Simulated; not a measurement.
# Photoemission of amorphous P2O5, part 2 of 2

Wanted: XPS lines and valence band of amorphous P2O5, from a random start taken through short hot and cool dynamics.

DFT, PBEsol, plane-wave PAW, default files, scalar-relativistic.

So far. Step 5 (Dynamics at 300 K): Beyond half the shortest lattice vector, 4.3 Å, g(r) counts periodic images.

**7. Valence states**

The base run gives the projected DOS, from which the spectra are built.

Input file input.yaml:

```yaml
crystal:
  lattice:
    - [8.503513305, 0.0, 0.0]
    - [0.0, 8.503513305, 0.0]
    - [0.0, 0.0, 8.503513305]
  atoms:
    - { symbol: P, position: [0.2476702167, 0.2929379395, 0.2597045019] }
    - { symbol: P, position: [0.5573039785, 1.0381638028, 0.7417961252] }
    - { symbol: P, position: [0.6986477765, 0.4190342401, 0.7179226414] }
    - { symbol: P, position: [0.0381383005, -0.0341351462, 0.997854389] }
    - { symbol: P, position: [0.5852897444, 0.3086431074, 0.233092894] }
    - { symbol: P, position: [0.0448272687, -0.1443735062, 0.3380288701] }
    - { symbol: P, position: [0.3793579769, 0.492164038, 0.0247677585] }
    - { symbol: P, position: [0.8785999495, 0.5565996688, 0.4532115203] }
[... 30 atom lines left out ...]
    - { symbol: O, position: [0.1495107055, 0.114298718, 0.0372820395] }
    - { symbol: O, position: [0.0197773879, 0.6814122142, 0.3752607838] }
    - { symbol: O, position: [0.670910438, 0.2191120806, 0.0815633129] }
    - { symbol: O, position: [0.3776490608, 0.3416107778, -0.0885296869] }
kpoints:
  mp_grid: { grid: [2, 2, 2] }
scf:
  occupations: { method: fermi_dirac, width: 0.03 }
  n_extra_bands: 30
hamiltonian:
  xc: pbesol
  pseudopotentials: { kind: paw }
output:
  forces: true
  efg: { contact_densities: true }
  dos:
    projected:
      site_lists:
        P: [0, 1, 2, 3, 4, 5, 6, 7, 8, 9, 10, 11]
        O: [12, 13, 14, 15, 16, 17, 18, 19, 20, 21, 22, 23, 24, 25, 26, 27, 28, 29, 30, 31, 32, 33, 34, 35, 36, 37, 38, 39, 40, 41]
    de: 0.05
    e_range: [-30, 12]
    method: { smearing: { sigma: 0.15, scheme: gaussian } }
```

Command:

```sh
dft run input.yaml --threads 8 --pin off --max-ram 40960MiB --backend cuda --events-out ev --progress --plain --runs-dir out
```

Elapsed: 3.6 s, on 1 × NVIDIA GB200 with 8 threads of Arm Neoverse V2, shared host; peak memory 1.4 GiB; 13 s of CPU time.

This step gave:

```
zero of energy                                 : Fermi level
share of occupied states in no projected shell : 0.0151 of the occupied states in the window
DOS at the Fermi level                         : 13.38 states/eV/cell
```

The DOS has structure finer than the step of the table below, so its rows give means over 2 eV, whole bins alone (the curve runs from -26.6 to 7.62 eV). Peaks (eV: height): total -3.8: 30.9, -2.6: 27.5, -1.9: 32.1, -1.3: 21.2; O 2p -3.8: 27.2, -2.6: 24.6, -1.9: 28.8, -1.3: 17.3; P 3p 4.5: 7.80, 5.4: 5.01, 6.3: 5.62, 7.2: 7.37; O 2s -20.3: 15.5, -19.8: 10.7, -19.2: 8.65, -18.7: 13.3; P 3s -12.8: 2.26, -11.8: 2.35, -1.0: 2.25, 6.1: 3.07.

The DOS by E, zero at the Fermi level; means over each step; values in states/eV/cell:

```tsv
E (eV)	total	O 2p	P 3p	O 2s	P 3s
-24	3.63	0.392	0.209	2.46	0.554
-22	7.86	0.461	0.968	5.10	1.27
-20	10.7	0.399	1.90	7.89	0.435
-18	5.78	0.390	1.04	4.06	0.236
-16	1.99	0.300	0.155	1.49	0.0253
-14	0.452	0.248	0.0469	0.0461	0.106
-12	6.22	3.54	0.683	0.588	1.33
-10	5.47	3.60	1.05	0.325	0.396
-8	9.05	6.36	1.78	0.603	0.139
-6	18.1	14.0	1.70	1.59	0.404
-4	24.0	21.0	1.15	1.13	0.245
-2	22.4	19.6	1.36	0.335	0.627
0	5.34	4.07	0.604	0.0499	0.521
2	1.00	0.821	0.0378	0.0995	0.0130
4	6.72	1.77	3.20	0.680	0.473
6	12.0	2.61	4.53	1.22	1.84
```

Simulated valence spectra by photon energy, shown to 13 eV, since a deeper line would dwarf them at some energies; the 100 % can be that line's tail at the edge; this run's widths, added to any smearing of the DOS itself: Gaussian 0.2 eV, Lorentzian 0.2 eV plus 0.08 an eV of depth. The intensity by binding energy, zero at the Fermi level; values in % of the maximum within 13 eV:

```tsv
binding energy (eV)	21.2 eV	150 eV	1486.7 eV	5950 eV	8047.8 eV
-1.0	2.93	3.25	4.55	4.90	4.79
-0.5	5.04	5.38	7.05	7.81	7.71
0.0	27.7	28.3	35.4	42.8	43.1
0.5	26.3	26.5	30.2	35.1	35.2
1.0	46.2	48.6	74.0	97.0	98.4
1.5	77.0	75.5	71.2	74.3	73.6
2.0	98.3	94.2	67.4	53.4	50.9
2.5	92.6	89.4	65.5	50.7	47.9
3.0	93.4	90.6	68.5	53.3	50.1
3.5	97.3	96.7	83.2	68.1	64.1
4.0	94.8	96.4	93.2	79.8	75.3
4.5	82.0	85.6	93.3	83.8	79.5
5.0	70.4	75.3	89.4	82.5	78.4
5.5	65.8	71.7	91.1	85.9	81.8
6.0	61.1	69.1	98.6	96.0	91.6
6.5	52.7	61.9	99.0	99.9	95.8
7.0	39.7	48.4	83.2	84.9	81.5
7.5	30.5	36.4	57.6	56.1	53.5
8.0	30.0	35.3	52.5	49.7	47.3
8.5	30.9	35.8	50.2	46.7	44.5
9.0	28.3	32.9	46.3	44.0	42.1
9.5	21.0	25.9	42.7	45.0	43.8
10.0	15.3	21.2	43.5	51.0	50.2
10.5	13.1	21.1	51.3	64.5	64.1
11.0	9.72	21.8	60.0	78.9	78.9
11.5	-	22.5	67.3	91.2	91.5
12.0	-	20.2	63.9	87.7	88.1
12.5	-	18.6	61.5	84.7	85.1
```

Maxima picked by a test of local sharpness, so broad peaks and shoulders can be missing; peaks within 0.45 eV of a curve's cut are left out. Valence peaks, by row:

```tsv
photon energy (eV)	binding energy (eV)	height (% of the maximum within 13 eV)	main shell	its share (%)
21.2	8.4	30.95	O 2p	94.33
21.2	3.7	99.55	O 2p	98.87
21.2	2.65	93.93	O 2p	98.81
21.2	1.9	100	O 2p	98.57
21.2	0.2	43.08	O 2p	97.62
150	20.3	51.89	O 2s	87.57
150	15.55	16.64	O 2s	80.4
150	11.4	22.6	O 2p	59.13
150	8.35	35.99	O 2p	73.71
150	3.75	100	O 2p	88.06
150	2.65	90.73	O 2p	91.61
150	1.9	95.77	O 2p	92.17
150	0.2	42.91	O 2p	87.82
1487	20.35	276.1	O 2s	90.92
1487	15.6	80.35	O 2s	92.18
1487	11.6	67.6	P 3s	47.12
1487	6.25	100	O 2s	63.03
1487	4.35	93.76	O 2s	55.96
1487	1.85	69.13	O 2p	43.32
1487	1.15	77.2	P 3s	54.77
1487	0.15	47.68	P 3s	50.81
5950	20.45	314.4	O 2s	88.36
5950	15.6	90.52	O 2s	90.93
5950	11.65	92.02	P 3s	64.01
5950	6.5	100	O 2s	68.62
5950	4.55	83.89	O 2s	70.06
5950	1.05	98.68	P 3s	83.45
5950	0.15	56.16	P 3s	79.54
8048	20.45	301.6	O 2s	87.61
8048	15.6	86.61	O 2s	90.37
8048	11.65	92.42	P 3s	66.47
8048	6.5	95.9	O 2s	68.04
8048	4.55	79.55	O 2s	70.26
8048	1.05	100	P 3s	85.89
8048	0.15	56.46	P 3s	82.52
```

The intensity has structure finer than the step of the table below, so its rows give means over 1 eV, whole bins alone (the curve runs from -26.6 to 1.43 eV). Peaks (eV: height): P K-beta -20.2: 77.1, -8.7: 99.9, -1.3: 78.7; P K-beta, E along x -20.5: 71.0, -8.8: 111, -1.9: 94.3; P K-beta, E along y -19.1: 81.3, -8.7: 108; P K-beta, E along z -19.3: 83.1, -8.6: 81.0, -6.6: 90.5, -1.1: 104; P L2,3 -22.4: 52.9, -11.7: 61.4, -1.0: 99.4, -0.1: 56.6.

Shapes are the site's partial DOS without matrix elements, which overweights lines from ligand s bands. The intensity by emission energy less the core level's binding energy, zero at the Fermi level; means over each step; 7 of 9 lines; values in % of the unpolarised maximum:

```tsv
emission energy less the core level's binding energy (eV)	P K-beta	P K-beta, E along x	P K-beta, E along y	P K-beta, E along z	P L2,3	O K	O K, E along x
-26	7.09	7.24	6.64	7.37	6.74	0.543	0.448
-25	11.5	11.8	10.5	12.0	13.4	0.957	0.768
-24	19.5	19.0	18.2	21.4	29.0	1.42	1.25
-23	32.2	31.3	30.4	35.0	47.7	1.77	1.60
-22	48.8	48.6	48.4	49.5	51.5	1.92	1.65
-21	67.9	66.4	70.1	67.2	42.3	1.98	1.63
-20	76.3	67.1	80.7	81.2	28.5	2.00	1.51
-19	70.8	51.2	80.2	81.1	24.0	2.28	1.49
-18	49.4	31.0	59.9	57.4	14.9	1.95	1.31
-17	26.8	19.8	31.4	29.2	7.61	1.50	1.33
-16	19.3	20.3	20.1	17.5	6.41	1.95	2.24
-15	16.6	20.1	15.7	14.1	7.70	2.59	3.15
-14	16.2	16.1	16.0	16.5	14.1	3.60	3.82
-13	25.6	22.1	26.0	28.8	44.1	8.95	9.08
-12	35.5	31.4	33.8	41.2	57.7	12.9	12.6
-11	45.0	45.0	41.6	48.5	48.6	14.7	15.0
-10	59.2	65.4	58.9	53.4	26.2	16.3	15.7
-9	91.9	104	98.5	73.3	15.6	26.3	26.3
-8	89.9	101	94.2	74.0	11.8	28.8	30.4
-7	86.3	95.0	83.4	80.4	20.8	38.5	38.6
-6	85.8	89.6	80.8	87.1	21.1	58.9	50.7
-5	76.5	82.8	63.9	82.9	17.5	70.2	64.7
-4	68.0	76.5	60.1	67.2	15.6	92.0	87.5
-3	60.4	72.0	55.0	54.2	14.8	92.8	93.3
-2	72.7	90.5	56.2	71.3	26.6	91.2	104
-1	67.2	71.1	41.9	87.8	66.3	45.0	49.8
0	32.0	33.0	27.0	30.5	24.4	23.3	30.6
```

Sums over each group's atoms; left-over states aren't shared out by site. Site centres, by row:

```tsv
group	element	shell	occupied states	centre of occupied part (eV)	centre up to the window's top (eV)
P	P	3s	12.38	-13.24	-7.195
P	P	3p	25.04	-10.98	-3.505
O	O	2s	51.33	-17.83	-15.87
O	O	2p	147.1	-5.16	-4.303
```

Window up to 7.6 eV. Shell moments, by row:

```tsv
element	shell	occupied states an atom	centre of occupied part (eV)	rms width of occupied part (eV)	centre up to the window's top (eV)	rms width up to the window's top (eV)
O	2s	1.711	-17.83	5.785	-15.87	8.536
O	2p	4.903	-5.16	3.856	-4.303	4.661
P	3s	1.032	-13.24	7.934	-7.195	11.03
P	3p	2.087	-10.98	7.183	-3.505	9.925
```

Table of broadened DOS, unweighted empty DOS by E, zero at the Fermi level; read off at these points:

E (eV), broadened DOS, unweighted empty DOS (states/eV/cell) and a bar:
```
    -0.93        0.0 
    -0.62        0.0 
    -0.33        0.7 #
    -0.12        2.3 ####
    -0.03        3.1 ######
     0.07        3.4 #######
     0.17        3.2 ######
     0.47        0.8 #
     0.78        0.0 
     0.97        0.0 
     1.27        0.0 
     1.57        0.0 
     1.88        0.4 #
     2.08        1.7 ###
     2.38        3.3 ######
     2.67        1.4 ###
     2.98        0.7 #
     3.17        2.1 ####
     3.48        4.3 ########
     3.77        4.7 #########
     4.08        6.3 ############
     4.28        8.7 #################
     4.58       11.4 ######################
     4.88       10.1 ###################
     5.17        9.7 ###################
     5.38       10.4 ####################
     5.67       10.2 ###################
     5.97       12.3 #######################
     6.28       13.8 ##########################
     6.47       13.1 #########################
     6.78       14.1 ###########################
     7.08       15.8 ##############################
```

Recipe: projected DOS times atomic cross section and asymmetry factor (linear light, 0° from the polarisation), occupied states only, Fermi edge at 300 K, a Lorentzian width of 0.2 eV growing by 0.08 eV per eV of binding energy, and a resolution of 0.2 eV. Curves are cut 10 eV under the photon energy, above any shell that the free atom's threshold puts out of reach, or at the lower edge of the window: 11.2 eV at 21.2 eV, 26.6 eV at 150 eV, 26.6 eV at 1486.7 eV, 26.6 eV at 5950 eV and 26.6 eV at 8047.8 eV. Matrix elements of the solid and inelastic losses aren't modelled, nor non-dipole terms, which matter above 3 keV.

How the area divides among the shells (%):

```tsv
shell	21.2 eV	150 eV	1486.7 eV	5950 eV	8047.8 eV
O 2s	0.0	35.2	74.1	73.6	72.5
O 2p	97.6	56.4	7.3	1.4	1.0
P 3s	0.2	3.1	14.3	23.6	25.5
P 3p	2.3	5.3	4.3	1.4	1.1
```

The largest force component on a free atom is 0.031 eV/Å, a little over the usual target of 0.03 eV/Å. At the Fermi level the DOS is 13.38 states/eV a cell, and on the broadened curves O 2p holds 74 % of the total there.

**8. Core holes**

XPS shifts tell sites apart. Each chosen atom gets a core hole in a self-consistent pass of its own.

Edit input.yaml of step 7 so:

```diff
@@ -6,5 +6,5 @@
   atoms:
-    - { symbol: P, position: [0.2476702167, 0.2929379395, 0.2597045019] }
-    - { symbol: P, position: [0.5573039785, 1.0381638028, 0.7417961252] }
-    - { symbol: P, position: [0.6986477765, 0.4190342401, 0.7179226414] }
+    - { symbol: P_h, position: [0.2476702167, 0.2929379395, 0.2597045019] }
+    - { symbol: P_h, position: [0.5573039785, 1.0381638028, 0.7417961252] }
+    - { symbol: P_h, position: [0.6986477765, 0.4190342401, 0.7179226414] }
     - { symbol: P, position: [0.0381383005, -0.0341351462, 0.997854389] }
@@ -18,5 +18,5 @@
     - { symbol: P, position: [0.7413921096, 0.7733354521, 0.6880892782] }
-    - { symbol: O, position: [0.3837644805, 0.1087097923, 0.7334614935] }
-    - { symbol: O, position: [0.7726385343, 0.7143681596, 0.5117217998] }
-    - { symbol: O, position: [0.9323023071, 0.4178622771, 0.3318230229] }
+    - { symbol: O_h, position: [0.3837644805, 0.1087097923, 0.7334614935] }
+    - { symbol: O_h, position: [0.7726385343, 0.7143681596, 0.5117217998] }
+    - { symbol: O_h, position: [0.9323023071, 0.4178622771, 0.3318230229] }
     - { symbol: O, position: [0.6791645809, 0.1465089089, 0.68006279] }
@@ -52,3 +52,3 @@
   occupations: { method: fermi_dirac, width: 0.03 }
-  n_extra_bands: 30
+  n_extra_bands: 29
 hamiltonian:
@@ -58,10 +58,5 @@
   forces: true
-  efg: { contact_densities: true }
-  dos:
-    projected:
-      site_lists:
-        P: [0, 1, 2, 3, 4, 5, 6, 7, 8, 9, 10, 11]
-        O: [12, 13, 14, 15, 16, 17, 18, 19, 20, 21, 22, 23, 24, 25, 26, 27, 28, 29, 30, 31, 32, 33, 34, 35, 36, 37, 38, 39, 40, 41]
-    de: 0.05
-    e_range: [-30, 12]
-    method: { smearing: { sigma: 0.15, scheme: gaussian } }
+  core_levels:
+    shells: { P_h: "2p", O_h: "1s" }
+    counted_from: conduction_bottom
+    add_spin: false
```

Run time: 9.1 s. Hardware: 1 × NVIDIA GB200 with 8 threads; peak memory 1.5 GiB.

Levels are total-energy differences with one electron taken from the core. The electron stays in the lowest empty state, so these are excitation energies, not binding energies. The hole's nearest image is 8.5 Å away, and the holes carry no spin, so absolute levels are rough.

```tsv
atom	region	shell	level (eV)	shift (eV)	potential at nucleus, shift (V)	j lines (eV)	doubts
P1	-	2p	132.29	+1.82	+0.65	132.87 / 132.00	-
P2	-	2p	132.38	+1.92	+1.38	132.97 / 132.09	-
P3	-	2p	130.47	+0.00	+0.00	131.05 / 130.18	-
O13	-	1s	528.89	+1.08	+0.84	-	-
O14	-	1s	527.95	+0.14	+0.13	-	-
O15	-	1s	527.81	+0.00	+0.00	-	-
```

Levels of p, d and f shells are means over their two j lines, weighted by degeneracy; the splitting comes from the atom's own solve. Shifts count from the last listed atom of each element. With the electron kept in the cell, its attraction to the hole differs by site and enters these shifts. A higher potential at the nucleus binds core electrons more tightly, so that column is a rough initial-state shift.

The P 2p lines of the listed atoms alone (other atoms of the cell aren't counted), as Gaussians 0.5 eV wide, no depth weighting. Table of intensity by P 2p level; read off at these points:

```tsv
P 2p level (eV)	intensity (%)
129.20	0.00133
129.40	0.0637
129.60	1.28
129.80	10.6
130.00	36.1
130.20	50.9
130.40	29.8
130.60	9.83
130.80	13.6
131.00	24.9
131.05	25.6
131.20	19.9
131.40	7.77
131.60	13.1
131.80	52.6
132.00	97.6
132.04	99.9
132.20	78.2
132.40	29.7
132.60	21.0
132.80	43.3
132.92	50.0
133.00	46.6
133.20	21.7
133.40	4.32
133.60	0.370
133.80	0.0135
134.00	2.0e-4
```

The O 1s lines of the listed atoms alone (other atoms of the cell aren't counted), as Gaussians 0.5 eV wide, no depth weighting. Table of intensity by O 1s level; read off at these points:

```tsv
O 1s level (eV)	intensity (%)
526.90	0.00565
527.00	0.0386
527.10	0.213
527.20	0.944
527.30	3.41
527.40	9.97
527.50	23.7
527.60	45.8
527.70	72.4
527.80	93.7
527.88	100.0
527.90	99.6
528.00	86.8
528.10	62.1
528.20	36.5
528.30	18.4
528.40	10.2
528.50	11.5
528.60	20.7
528.70	34.8
528.80	47.8
528.90	52.7
529.00	46.6
529.10	33.0
529.20	18.7
529.30	8.52
529.40	3.11
529.50	0.909
529.60	0.213
529.70	0.0399
529.80	0.00598
```

**9. Summary of results**

```yaml
strongest_listed_peak_within_13_ev_of_the_zero_at_1486p7_ev: 6.2 eV binding, mostly O 2s
strongest_listed_peak_within_13_ev_of_the_zero_at_21p2_ev: 1.9 eV binding, mostly O 2p
spread_of_the_p_level_over_the_listed_sites: 1.92 eV
spread_of_the_o_level_over_the_listed_sites: 1.08 eV
```

Over the listed sites the core levels spread as follows: P 1.92 eV and O 1.08 eV. Among the sites run, the most bound P 2p level is that of P2, bonded to 4 O; the least bound, 1.92 eV shallower, that of P3, bonded to 3 O. That is the order that electronegative neighbours give as a rule, though screening of the hole enters too. Among the sites run, the most bound O 1s level is that of O13, bonded to 2 P; the least bound, 1.08 eV shallower, that of O15, bonded to 1 P and 1 O. Electronegativity alone would give the other order, so something outweighs it here, such as the screening of the hole. These are excitation energies with the electron kept in the cell, so its attraction to the hole, which differs by site, enters the order. At 21.2 eV the valence spectrum has its highest listed peaks within 10.8 eV at 0.2 eV (O 2p), 1.9 eV (O 2p), 2.6 eV (O 2p), 3.7 eV (O 2p) and 8.4 eV (O 2p). At 1486.7 eV the valence spectrum has its highest listed peaks within 13 eV at 1.1 eV (P 3s), 1.9 eV (mixed, O 2p leading), 4.3 eV (O 2s), 6.2 eV (O 2s) and 11.6 eV (mixed, P 3s leading), and the deeper O 2s line at 20.4 eV is higher still. The shell named is the one with most of the intensity, cross sections included, not always the one with most states there. In the main run, from 1486.7 eV towards hard X-rays the P 3s share grows by 11 points, as its cross section falls more slowly with photon energy than those of the shells it gains on. The dynamics last under a picosecond in a cell of a few dozen atoms, so the model holds more coordination defects than a real glass, and only a few sites got holes. The relaxed model holds 3 O–O bonds under 1.6 Å, peroxide defects that a slower quench would remove. The model has no clear gap, though such a glass is an insulator or semiconductor: dangling, strained and miscoordinated bonds left by the fast quench fill it, and the semilocal gap is too small to begin with.

[Logs are printed without paths, hosts, clocks, repeated set-up lines and the standing remarks that a program may print on its own settings, such as how far it seeks lower states.]

[Hosts, paths, dates, database ids (printed as entryN), source tags and the programs' standing remarks are cut or masked in the printed files.]

[Maps of the electrostatic potential energy from the program leave out the sawtooth potential of an applied field or a dipole correction, so their vacuum need not be flat; work functions include it.]
